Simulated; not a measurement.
## Stretching the linear Na chain

The cell holds 1 atom: 1 Na. Cell: a = 12.000 Å, b = 12.000 Å, c = 3.316 Å, α = 90.0°, β = 90.0°, γ = 90.0°. Vacuum lies along a and b. The structure's axis is c.

```xyz
1
Lattice="12.0000 0.0000 0.0000 0.0000 12.0000 0.0000 0.0000 0.0000 3.3158" Properties=species:S:1:pos:R:3
Na    6.0000    6.0000    0.0000
```

- method: DFT PBE, plane waves, PAW; relaxation of a chain's period (and 1 further level or step)
- program: unnamed code
- settings of one run: cutoff 420 eV, 1×1×26 k-mesh, Fermi-Dirac occupations, smearing width 0.05 eV, collinear spin, starting moments 0.5 μB
- cost: 11 runs, 8.4 min in all on 4 threads of Intel Xeon Platinum 8488C (Sapphire Rapids), shared host (the runs of this entry)
- notes: Values taken over the cell’s volume include its vacuum. The program’s warnings: filled band counts differ across k points and seeded moment not kept. The lead’s cell of one atom keeps the chain straight and evenly spaced; a zigzag or dimerised form may lie lower.
- relaxed cell length: 3.316 Å
- conductance at period × 0.88: 1.000 G₀
- conductance at period × 1.0: 1.000 G₀
- conductance at period × 1.13: 1.000 G₀
- conductance at period × 1.3: 1.000 G₀
- absolute moment at period × 0.88: 0 μB
- absolute moment at period × 1.0: 0 μB
- absolute moment at period × 1.3: 0 μB

No moment survives at any length. Transport is coherent and elastic here: the atoms are frozen, so scattering by vibrations plays no part.

[Logs are printed without paths, hosts, clocks, repeated set-up lines and the standing remarks that a program may print on its own settings, such as how far it seeks lower states.]

[Hosts, paths, dates, database ids (printed as entryN), source tags and the programs' standing remarks are cut or masked in the printed files.]
